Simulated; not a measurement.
## Mg(0001) + 1 layer Sc(0001) / 5.0 Å vacuum / Mg(0001): current against voltage

What do a few layers of another metal do to the tunnel current? Case: Mg(0001) + 1 layer Sc(0001) / 5.0 Å vacuum / Mg(0001).

Method: plane-wave DFT, PBE, PAW files; density and current solved under bias between two reservoirs (Landauer), atoms on ideal sites; PAW set soft_1.

## (1) Starting point

The cell holds 21 atoms: 20 Mg and 1 Sc. Its edges and angles: a = 3.209 Å, b = 3.209 Å, c = 68.596 Å, α = 90.0°, β = 90.0°, γ = 120.0°. It derives from Mg and Sc. Regions: left lead, 11 atoms (10 Mg and 1 Sc); right lead, 10 atoms (10 Mg). Vacuum lies along c.

## (2) Under bias

The density is solved on a 7×7 mesh with one point along the slab's normal, since vacuum closes the cell; the transmission takes a finer 16×16 mesh, because tunnelling weighs small parts of the zone. The current is taken at 300 K, and the energy step of 0.036 eV resolves that Fermi function; the density is filled with the wider smearing of 0.1 eV, which the coarser mesh needs. The outer part of each lead acts as a reservoir. Both signs of the bias are run because the two electrodes differ.

File input.yaml:

```yaml
crystal:
  lattice:
    - [3.20927, 0.0, 0.0]
    - [-1.604635, 2.7793093476, 0.0]
    - [0.0, 0.0, 68.5955082103]
  atoms:
    - { symbol: Mg, position: [0.3333333333, 0.6666666667, 0.1020474982] }
    - { symbol: Mg, position: [0.6666666667, 0.3333333333, 0.1400261511] }
    - { symbol: Mg, position: [0.3333333333, 0.6666666667, 0.1780048041] }
    - { symbol: Mg, position: [0.6666666667, 0.3333333333, 0.215983457] }
    - { symbol: Mg, position: [0.3333333333, 0.6666666667, 0.25396211] }
    - { symbol: Mg, position: [0.6666666667, 0.3333333333, 0.2919407629] }
    - { symbol: Mg, position: [0.3333333333, 0.6666666667, 0.3299194159] }
    - { symbol: Mg, position: [0.6666666667, 0.3333333333, 0.3678980688] }
    - { symbol: Mg, position: [0.3333333333, 0.6666666667, 0.4058767218] }
    - { symbol: Mg, position: [0.6666666667, 0.3333333333, 0.4438553747] }
    - { symbol: Sc, position: [0.3333333333, 0.6666666667, 0.4832535552] }
    - { symbol: Mg, position: [0.3333333333, 0.6666666667, 0.5561446253] }
    - { symbol: Mg, position: [0.6666666667, 0.3333333333, 0.5941232782] }
    - { symbol: Mg, position: [0.3333333333, 0.6666666667, 0.6321019312] }
    - { symbol: Mg, position: [0.6666666667, 0.3333333333, 0.6700805841] }
    - { symbol: Mg, position: [0.3333333333, 0.6666666667, 0.7080592371] }
    - { symbol: Mg, position: [0.6666666667, 0.3333333333, 0.74603789] }
    - { symbol: Mg, position: [0.3333333333, 0.6666666667, 0.784016543] }
    - { symbol: Mg, position: [0.6666666667, 0.3333333333, 0.8219951959] }
    - { symbol: Mg, position: [0.3333333333, 0.6666666667, 0.8599738489] }
    - { symbol: Mg, position: [0.6666666667, 0.3333333333, 0.8979525018] }
kpoints:
  mp_grid: { grid: [7, 7, 1] }
hamiltonian:
  xc: pbe
  pseudopotentials: { kind: paw, paw: { folder: soft_1 } }
scf:
  occupations: { method: fermi_dirac, width: 0.1 }
  max_iter: 80
output:
  current_voltage:
    leads: [[4, 6], [15, 17]]
    bias: [0.5, -0.5, 1.0, -1.0]
    kmesh: [16, 16]
    de: 0.036
    electrode_ends: [10, 11]
  write_potential: true
  write_density: true
  volumetric_format: npy
  elf: true
```

On the command line:

```bash
$ dft run input.yaml --threads 4 --pin off --max-ram 15360MiB --backend cpu --events-out ev --progress --plain --runs-dir out
```

Numbers of over 12 decimals in the logs are rounded to 6 here.

Log:

```text
Engine: dft, aarch64-unknown-linux-gnu
Pseudopotentials: kind: paw
Pseudopotential: Mg, paw, valence charge 10, recommended cutoff 420 eV (normal), soft_1/Mg.paw
Pseudopotential: Sc, paw, valence charge 11, recommended cutoff 420 eV (normal), soft_1/Sc.paw
Functional definition: PBE
  parameter kappa = 0.804
  parameter beta = 0.066725
  exchange = pbe_x(kappa = kappa, mu = beta*pi^2/3)
  correlation = pbe_c(beta = beta)
Crystal: 21 atoms, lattice volume = 611.841 Å³
Basis set: ecut = 420 eV, 12157 PW (Γ)
Bands: 127, of which v1, the nominal top of the filled ones, is band 106 counted from 1 (105 counted from 0)
Symmetry: 6 space group operations
Space group: P3m1 (ITA 156), of the structure as read, at distance tolerance 8.5e-5 Å
k-points: 8 of 49 (time reversal used)
Non-local potential: Mg, projectors of the file, l = 0: 3, l = 1: 2, l = 2: 1
Non-local potential: Sc, projectors of the file, l = 0: 3, l = 1: 2, l = 2: 3, l = 3: 1
PAW form: soft (Blöchl's): semilocal exchange-correlation on the pseudo side does not see the compensation charge
PAW one-centre angular grid: Mg, 110 points (default); XC on 64 Gauss nodes
PAW one-centre angular grid: Sc, 590 points (default); XC on 64 Gauss nodes
Initial wavefunctions: pseudopotential atomic-orbital guess
Functional: x = pbe(κ = 0.804, μ = 0.219515), c = pbe(β = 0.066725)
SCF iter   1: F=—  HF=-40612.799956 eV  |F-HF|=—  |Δ(HF+E_count)|=         —  Δρ=3.13e-2  dr2=3.91e2  ethr=3.10e-3  ⟨swp⟩=10.0  Hψ=4550  notcnv=0  defer=9
preconditioner: auto → LDOS  [metal: Δε(μ)=0.016 eV  Ē_g=4.540 eV  σ=0.100 eV  W_gap=0.04  n_scr=90 (ndim 8)  ℏωp=9.8 eV  f_vac=0.166  D(μ)=9.84/eV (n_scr^D=36)  β→1.0]
SCF iter   2: F=—  HF=-40610.596884 eV  |F-HF|=—  |Δ(HF+E_count)|=    2.20e0  Δρ=9.72e-3  dr2=5.94e0  ethr=3.10e-3  ⟨swp⟩=2.8  Hψ=1560  notcnv=0  defer=12
SCF iter   3: F=—  HF=-40610.609992 eV  |F-HF|=—  |Δ(HF+E_count)|=   1.31e-2  Δρ=2.91e-3  dr2=1.64e-1  ethr=2.81e-3  ⟨swp⟩=2.1  Hψ=1479  notcnv=0  defer=12
SCF iter   4: F=—  HF=-40610.591189 eV  |F-HF|=—  |Δ(HF+E_count)|=   1.88e-2  Δρ=7.10e-4  dr2=2.50e-2  ethr=7.77e-5  ⟨swp⟩=2.0  Hψ=1856  notcnv=0  defer=12
SCF iter   5: F=—  HF=-40610.592298 eV  |F-HF|=—  |Δ(HF+E_count)|=   1.11e-3  Δρ=2.28e-4  dr2=1.59e-3  ethr=1.18e-5  ⟨swp⟩=2.0  Hψ=1173  notcnv=0  defer=12
SCF iter   6: F=—  HF=-40610.592287 eV  |F-HF|=—  |Δ(HF+E_count)|=   1.18e-5  Δρ=9.75e-5  dr2=2.76e-4  ethr=7.52e-7  ⟨swp⟩=2.0  Hψ=1183  notcnv=0  defer=12
SCF iter   7: F=—  HF=-40610.592290 eV  |F-HF|=—  |Δ(HF+E_count)|=   3.68e-6  Δρ=2.40e-5  dr2=1.35e-5  ethr=1.31e-7  ⟨swp⟩=2.0  Hψ=1207  notcnv=0  defer=12
SCF iter   8: F=—  HF=-40610.592180 eV  |F-HF|=—  |Δ(HF+E_count)|=   1.11e-4  Δρ=8.28e-6  dr2=3.26e-6  ethr=6.38e-9  ⟨swp⟩=2.1  Hψ=1261  notcnv=0  defer=12
SCF iter   9: F=—  HF=-40610.592180 eV  |F-HF|=—  |Δ(HF+E_count)|=   1.12e-7  Δρ=1.79e-6  dr2=3.68e-7  ethr=1.54e-9  ⟨swp⟩=2.0  Hψ=1211  notcnv=0  defer=12
SCF iter  10: F=-40610.592180 eV  HF=-40610.592180 eV  |F-HF|=4.81e-9  |Δ(HF+E_count)|=   8.32e-9  Δρ=6.02e-7  dr2=6.18e-9  ethr=4.74e-11  ⟨swp⟩=12.6  Hψ=3212  notcnv=0
SCF 1 converged in 10 iterations: F = -40610.592180 eV  dr2 = 6.18e-9
  greatest PAW one-centre occupation: 1.000 electrons in one spin orbital (limit 2), on the Mg atom at site 9 (counted from 0), in its partial waves of l = 0
bias +0 V, iteration  1: dr2 2.93e-2 eV, mean Fermi level 3.9203 eV
bias +0 V, iteration  2: dr2 5.60e-4 eV, mean Fermi level 3.9243 eV
bias +0 V, iteration  3: dr2 1.78e-4 eV, mean Fermi level 3.9244 eV
bias +0 V, iteration  4: dr2 4.95e-6 eV, mean Fermi level 3.9248 eV
bias +0 V, iteration  5: dr2 3.63e-7 eV, mean Fermi level 3.9250 eV
bias +0 V, iteration  6: dr2 1.20e-8 eV, mean Fermi level 3.9250 eV
bias +0.5 V, iteration  1: dr2 7.06e1 eV, mean Fermi level 3.8642 eV
bias +0.5 V, iteration  2: dr2 4.60e0 eV, mean Fermi level 3.9162 eV
bias +0.5 V, iteration  3: dr2 7.49e-2 eV, mean Fermi level 3.9194 eV
bias +0.5 V, iteration  4: dr2 4.95e-3 eV, mean Fermi level 3.9202 eV
bias +0.5 V, iteration  5: dr2 1.90e-3 eV, mean Fermi level 3.9205 eV
bias +0.5 V, iteration  6: dr2 1.84e-4 eV, mean Fermi level 3.9204 eV
bias +0.5 V, iteration  7: dr2 1.03e-6 eV, mean Fermi level 3.9204 eV
bias +0.5 V, iteration  8: dr2 1.94e-7 eV, mean Fermi level 3.9204 eV
bias +0.5 V, iteration  9: dr2 2.94e-8 eV, mean Fermi level 3.9204 eV
bias -0.5 V, iteration  1: dr2 3.19e0 eV, mean Fermi level 3.9045 eV
bias -0.5 V, iteration  2: dr2 1.98e-1 eV, mean Fermi level 3.9214 eV
bias -0.5 V, iteration  3: dr2 7.08e-3 eV, mean Fermi level 3.9237 eV
bias -0.5 V, iteration  4: dr2 2.49e-4 eV, mean Fermi level 3.9238 eV
bias -0.5 V, iteration  5: dr2 2.06e-5 eV, mean Fermi level 3.9239 eV
bias -0.5 V, iteration  6: dr2 2.50e-6 eV, mean Fermi level 3.9238 eV
bias -0.5 V, iteration  7: dr2 2.30e-7 eV, mean Fermi level 3.9238 eV
bias -0.5 V, iteration  8: dr2 2.19e-8 eV, mean Fermi level 3.9238 eV
bias +1 V, iteration  1: dr2 1.64e1 eV, mean Fermi level 3.8670 eV
bias +1 V, iteration  2: dr2 1.36e0 eV, mean Fermi level 3.9070 eV
bias +1 V, iteration  3: dr2 4.52e-2 eV, mean Fermi level 3.9116 eV
bias +1 V, iteration  4: dr2 1.09e-2 eV, mean Fermi level 3.9107 eV
bias +1 V, iteration  5: dr2 1.20e-3 eV, mean Fermi level 3.9109 eV
bias +1 V, iteration  6: dr2 6.60e-5 eV, mean Fermi level 3.9111 eV
bias +1 V, iteration  7: dr2 1.62e-5 eV, mean Fermi level 3.9111 eV
bias +1 V, iteration  8: dr2 1.50e-6 eV, mean Fermi level 3.9111 eV
bias +1 V, iteration  9: dr2 1.12e-7 eV, mean Fermi level 3.9111 eV
bias +1 V, iteration 10: dr2 3.86e-8 eV, mean Fermi level 3.9111 eV
bias -1 V, iteration  1: dr2 1.14e1 eV, mean Fermi level 3.8895 eV
bias -1 V, iteration  2: dr2 3.29e0 eV, mean Fermi level 3.9060 eV
bias -1 V, iteration  3: dr2 3.27e-2 eV, mean Fermi level 3.9249 eV
bias -1 V, iteration  4: dr2 6.28e-3 eV, mean Fermi level 3.9213 eV
bias -1 V, iteration  5: dr2 5.04e-4 eV, mean Fermi level 3.9214 eV
bias -1 V, iteration  6: dr2 5.65e-5 eV, mean Fermi level 3.9216 eV
bias -1 V, iteration  7: dr2 1.06e-5 eV, mean Fermi level 3.9215 eV
bias -1 V, iteration  8: dr2 2.63e-7 eV, mean Fermi level 3.9215 eV
bias -1 V, iteration  9: dr2 1.47e-8 eV, mean Fermi level 3.9215 eV
transmission: 132 of 1320 steps passed
transmission: 264 of 1320 steps passed
[...]
transmission: 1320 of 1320 steps passed
WARN: The output density's exchange-correlation potential varies sharply where the density is thin. Do not read a vacuum level from v_tot or v_xc, or from such a field of the output density. On a cell that repeats whose density bears no net charge and no dipole along the vacuum's axis use v_es (v_loc + v_h of the components); under efield.dipole_correction with no amplitude use v_es + v_field, which holds any externa [...]
SCF converged after 10 iterations
Free energy (F): -40610.592180 eV
Harris-Foulkes:  -40610.592180 eV  (|F-HF|=4.81e-9)
Internal energy: -40610.228952 eV  (E = F + TS)
E sigma→0 (E₀):  -40610.410566 eV
Entropy (-TS):   -0.363228 eV (-17.297 meV/atom)
Fermi energy:    3.919715 eV
--- Per-component energies (eV) ---
  E_band       = -7744.213276
  E_kinetic    = 1584.051225
  E_local      = -157037.609537  (includes V_loc(G=0)·N_el)
  E_nonlocal   = 4055.022878
  E_hartree    = 72741.533712
  E_xc         = -599.712184
  E_vxc        = -768.105128  (∫ρ·V_xc dr)
  E_paw        = -7019.889462  (= ΣΔE_a)
  E_vpaw       = -1060.651662  (= ΣTr[D̂ρ^β])
  E_aug_tail   = -0.002886  (compensation charges beyond the density's cutoff)
  E_ewald      = 45666.377302
  E_smearing   = -0.363228  (= −TS)
  E_closure    = -0.000000  (closes the sum)
  Σ components = -40610.592180   (vs F -40610.592180, Δ=0.00e0)
--- Band table (eV; the first three rows and the last of 8) ---
  k-point 0: bands = [... 102 lower, 1.0955, 1.7719, 1.9344, 2.4463, 2.5915, 3.5059, 3.6562, 4.1736, ... 17 higher]
  k-point 1: bands = [... 102 lower, 1.4903, 2.1467, 2.3129, 2.7992, 2.9473, 3.8352, 4.0057, 4.4252, ... 17 higher]
  k-point 2: bands = [... 102 lower, 2.5989, 3.1808, 3.3644, 3.7788, 3.9679, 4.3568, 4.6084, 4.9919, ... 17 higher]
  k-point 7: bands = [... 102 lower, 4.1796, 4.2425, 4.2638, 4.2717, 4.2855, 4.2877, 4.3143, 4.4077, ... 17 higher]
--- Current–voltage curve ---
  leads      : [4, 6] from 7.00 to 30.45 and [15, 17] from 38.15 to 61.60 Å, reservoirs outside 21.92 and 46.68
  electrodes : end at 33.15 and 38.15 Å
  density    : 174 bands, filled at a thermal energy of 1.000e-1 eV; current at 300 K
  bias (V)   current (A)   every other point   every other energy   edges, levels   drop (V)   electrons moved   misfit (meV)   iterations
        +0      0.0000e0            0.0000e0             0.0000e0        0.0000e0     +0.000            0.00e0           61.2   6
      +0.5     4.6878e-6           5.0159e-6            4.6876e-6       4.7895e-9     +0.448           8.95e-3           47.4   9
      -0.5    -4.2722e-6          -4.9219e-6           -4.2742e-6       4.2467e-9     -0.439          -2.25e-3           71.4   8
        +1     1.0919e-5           1.0812e-5            1.0926e-5      4.4107e-10     +0.870           1.91e-2           58.7   10
        -1    -9.9048e-6          -1.0985e-5           -9.9338e-6       1.2546e-9     -0.880          -2.95e-4           71.2   9
  At 0 V the conductance is 1.1475e-5 S, 1.2866e14 S/m².
```

Run time: 12 min. Hardware: 4 threads of Arm Neoverse V1, shared host; peak memory 2.6 GiB; 38 min of CPU time.

Reading the cycles: dr2 is the Hartree energy of the density residual (eV), the measure of convergence; HF is the Harris–Foulkes estimate of the energy, which meets the free energy F at convergence.

This step gave:

| Property | Result |
| --- | --- |
| free energy | -40610.5922 eV |
| energy at zero smearing | -40610.4106 eV |
| Fermi energy | 3.920 eV |
| conductance at 0 V | 1.29e14 S/m² |
| conductance at 0 V per cell | 0.1481 G₀ |
| current at 0.5 V | 4.69e-6 A |
| voltage drop at 0.5 V | 0.4478 V |
| current at -0.5 V | -4.27e-6 A |
| voltage drop at -0.5 V | -0.4393 V |
| current at 1 V | 1.09e-5 A |
| voltage drop at 1 V | 0.8703 V |
| current at -1 V | -9.90e-6 A |
| voltage drop at -1 V | -0.8800 V |
| cell area | 8.920 Å² |
| I/V at the lowest positive bias, per cell | 0.1210 G₀ |

Cell area 8.920 Å². The current through one cell, I by bias:

```
bias (V)  current through one cell, I (μA)
  -1.000                             -9.90
  -0.500                             -4.27
   0.000                                 0
   0.500                              4.69
   1.000                              10.9
```

Curves for up to five of the biases; the window between the two Fermi levels is ±V/2. The transmission per spin, zone mean by energy, zero at the mean Fermi level; read off at these points:

```csv
energy (eV),0 V,0.5 V,-0.5 V,1 V,-1 V
-0.792,-,-,-,0.0908,0.0745
-0.720,-,-,-,0.0890,0.0687
-0.648,-,-,-,0.0944,0.0736
-0.540,-,0.119,0.112,0.115,0.0914
-0.468,-,0.113,0.103,0.119,0.107
-0.396,-,0.123,0.113,0.121,0.0868
-0.324,-,0.132,0.108,0.133,0.0935
-0.252,0.131,0.142,0.107,0.142,0.0934
-0.144,0.130,0.131,0.102,0.130,0.0640
-0.072,0.140,0.112,0.107,0.143,0.0713
0.000,0.147,0.101,0.0959,0.100,0.0888
0.072,0.160,0.118,0.134,0.116,0.122
0.108,0.189,0.117,0.120,0.126,0.129
0.144,0.181,0.129,0.128,0.118,0.144
0.252,0.245,0.131,0.125,0.154,0.185
0.324,-,0.148,0.196,0.156,0.216
0.396,-,0.225,0.328,0.179,0.190
0.468,-,0.294,0.305,0.198,0.250
0.540,-,0.360,0.228,0.225,0.239
0.648,-,-,-,0.297,0.179
0.720,-,-,-,0.366,0.174
0.792,-,-,-,0.379,0.128
```

Open channels of the leads at 0 V, zone mean against energy, zero at the Fermi level:

```csv
energy (eV),channels left,channels right
-0.288,0.824,0.848
-0.252,0.871,0.824
-0.216,0.871,0.871
-0.180,0.895,0.895
-0.144,0.941,0.941
-0.108,0.941,0.941
-0.072,0.941,0.941
-0.036,1.04,0.941
0.000,0.918,0.918
0.036,1.06,1.06
0.072,1.06,1.06
0.108,0.965,0.965
0.144,0.988,0.941
0.180,1.06,1.08
0.216,1.01,1.01
0.252,1.01,1.01
0.288,1.06,0.965
```

The Hartree potential energy less that at 0 V, planar mean by z:

```csv
z (Å),0.5 V (eV),-0.5 V (eV),1 V (eV),-1 V (eV)
0,-0.00509,-0.00959,-0.0128,-0.0217
5,0.235,-0.247,0.463,-0.492
10,0.247,-0.255,0.489,-0.506
15,0.239,-0.247,0.468,-0.490
20,0.223,-0.224,0.434,-0.446
25,0.215,-0.213,0.415,-0.429
30,0.207,-0.207,0.400,-0.416
35,0.0569,0.144,0.191,0.364
40,-0.216,0.204,-0.422,0.409
45,-0.223,0.214,-0.434,0.431
50,-0.232,0.223,-0.456,0.446
55,-0.250,0.238,-0.502,0.471
60,-0.259,0.249,-0.521,0.492
65,-0.185,0.169,-0.370,0.329
```

Electrostatic potential energy in the ca plane at fractional y = 0.667, with atoms of Mg and Sc within 0.2 Å of it. With pseudopotentials it is smooth inside the atoms' cores, unlike the true potential.

Ten even steps from '0' (-58 eV) to '9' (7 eV), each cell a mean:
```
99988899999999999888999999999999999999999999
99988899999999999888999999999999999999999999
99998899998889999988999988789999999999888999
99999999986457999999999864457999999998645799
89999999972005899999999741026899999997200489
89999999971004899999999740026899999997100489
99999999985237899999999863357899999998523789
99998999998889999999999987788999999999888899
```
Columns run along c (16.0 Å, from fractional 0.35 to 0.58 of the cell; values clipped at the 3rd and 97th percentile), rows up along a (3.2 Å). Atoms in or near the plane, at fractional coordinates: Mg at (0.41, 0.33), Sc at (0.48, 0.33), Mg at (0.56, 0.33).

Valence density in the ca plane at fractional y = 0.667, with atoms of Mg and Sc within 0.2 Å of it. It is the smooth field of the valence electrons, not physical close to the nuclei.

Values in e/Å³, 5 rows by 16 columns, each cell a mean:
```
 0  0  0  0  0  0  0  0  0  0  0  0  0  0  0  0
 0  0  0  0  0  0  0  0  0  0  0  0  0  0  0  0
 0  0  0  1  5  0  0  0  0  4  1  0  0  0  6  0
 0  0  0  2 11  0  0  0  1  6  1  0  0  0 12  0
 0  0  0  0  0  0  0  0  0  1  0  0  0  0  0  0
```
Columns run along c (16.0 Å, from fractional 0.35 to 0.58 of the cell), rows up along a (3.2 Å). Atoms in or near the plane, at fractional coordinates: Mg at (0.41, 0.33), Sc at (0.48, 0.33), Mg at (0.56, 0.33).

ELF in the ca plane at fractional y = 0.667, with atoms of Mg and Sc within 0.2 Å of it. It is the smooth field of the valence electrons, not physical close to the nuclei.

Ten even steps from '0' (0.03) to '9' (0.66), each cell a mean:
```
77410026777677874100378642235653112579988777
77410026777778874100278743345663112579998877
77632257753124786322576312321232112576322467
48877788621321488766763158972001112441132137
28999998414342289998751296496000112420434216
28999998414233179998751295396000112420423316
48988888612331389877762169983001112430233127
78742367751113687423575213421122112564211367
```
Columns run along c (16.0 Å, from fractional 0.35 to 0.58 of the cell), rows up along a (3.2 Å). Atoms in or near the plane, at fractional coordinates: Mg at (0.41, 0.33), Sc at (0.48, 0.33), Mg at (0.56, 0.33).

The biased cycles converged, and the potential of a lead differs from one period to the next by at most 71 meV, more than the few hundredths of an eV wanted.

By hand: at 1 V the transmission averages 0.139 per spin between −V/2 and V/2, so I ≈ G0 T V = 7.748×10⁻⁵ S × 0.139 × 1 V = 1.1e-5 A, against 1.1e-5 A from the program's sum.

## (3) Slope of the curve

This step: plane-wave DFT, PBE, PAW files; density and current solved under bias between two reservoirs (Landauer), differences of the sweep; PAW set soft_1.

dI/dV by differences against bias:

| bias (V) | dI/dV by differences (G0 a cell) |
| --- | --- |
| -0.750 | 0.145 |
| -0.250 | 0.110 |
| 0.250 | 0.121 |
| 0.750 | 0.161 |

Rectification, by row:

```csv
|V| (V),I(+V) / |I(-V)|
0.5,1.097
1,1.102
```

## (4) Summary of results

```json
{"conductance at 0 V": "1.3e14 S/m²", "current density at -1 V": "-1.11e14 A/m²", "current density at -0.5 V": "-4.79e13 A/m²", "current density at 0.5 V": "5.26e13 A/m²", "current density at 1 V": "1.22e14 A/m²", "voltage drop at 1 V": "0.870 V"}
```

The junction passes 1.2e14 A/m² at 1 V and has a conductance of 1.3e14 S/m² at 0 V. With 0.15 G0 per surface cell the junction lies between tunnelling and contact. 87.0 % of the bias falls between the cuts in the two leads at 1 V, the rest at the reservoirs. From 0.5 to 1 V in size, I/V changes by a factor of 1.2 on the positive branch (superlinear) and 1.2 on the negative one (superlinear). At ±1 V the two directions differ by 10 % (1.6 % on the half mesh), too little to show a rectification. The leads' potential fails to repeat by up to 71 meV, more than the few hundredths of an eV wanted. On every other k-point the current differs by up to 15 % (at -0.5 V), so the mesh isn't converged. Sc(0001) is compressed by 3.0 % in plane to fit Mg(0001).

[Logs are printed without paths, hosts, clocks, repeated set-up lines and the standing remarks that a program may print on its own settings, such as how far it seeks lower states.]

[Hosts, paths, dates, database ids (printed as entryN), source tags and the programs' standing remarks are cut or masked in the printed files.]
